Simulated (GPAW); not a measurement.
# Calculated records

```
How the form of the self-energy moves the gap of SnGe (honeycomb monolayer)
1.0
     4.25149    0.00000    0.00000
    -2.12574    3.68190    0.00000
     0.00000    0.00000   11.40000
Sn Ge
1 1
Direct
  0.33333 0.66667 0.46814
  0.66667 0.33333 0.53186
# method: DFT, LDA, plane waves, PAW (and 3 further levels or steps)
# program: GPAW 26.7.0
# settings of one run: cutoff 450 eV, GPAW PAW setups 1.2.1 data release, 6×6×1 k-mesh, nbands 299
# cost: 4 runs, 6.7 min in all on 4 MPI ranks of Arm Neoverse V1, shared host (the runs of this entry)
# notes: The structure was relaxed with LDA. Limits: no spin-orbit coupling. Bands and cutoff are finite, so the gap is not at the basis limit. The miss can reach some tenths of an eV and take either sign; the mesh is an error of its own.
# one-shot HSE06: 0.375 eV
# G0W0, extrapolated in the cutoff: 0.379 eV
# one-shot Hartree-Fock: 2.583 eV
# known limits: not at the basis limit; no spin-orbit coupling
```

[Paths, hosts, dates, memory and timing lines, banners, echoed tables and standing remarks are left out of the program output.]

[Logs are printed without paths, hosts, clocks, repeated set-up lines and the standing remarks that a program may print on its own settings, such as how far it seeks lower states.]

[Runs of the session that timed out or met a known fault of the program may be left out.]

[Hosts, paths, dates, database ids (printed as entryN), source tags and the programs' standing remarks are cut or masked in the printed files.]
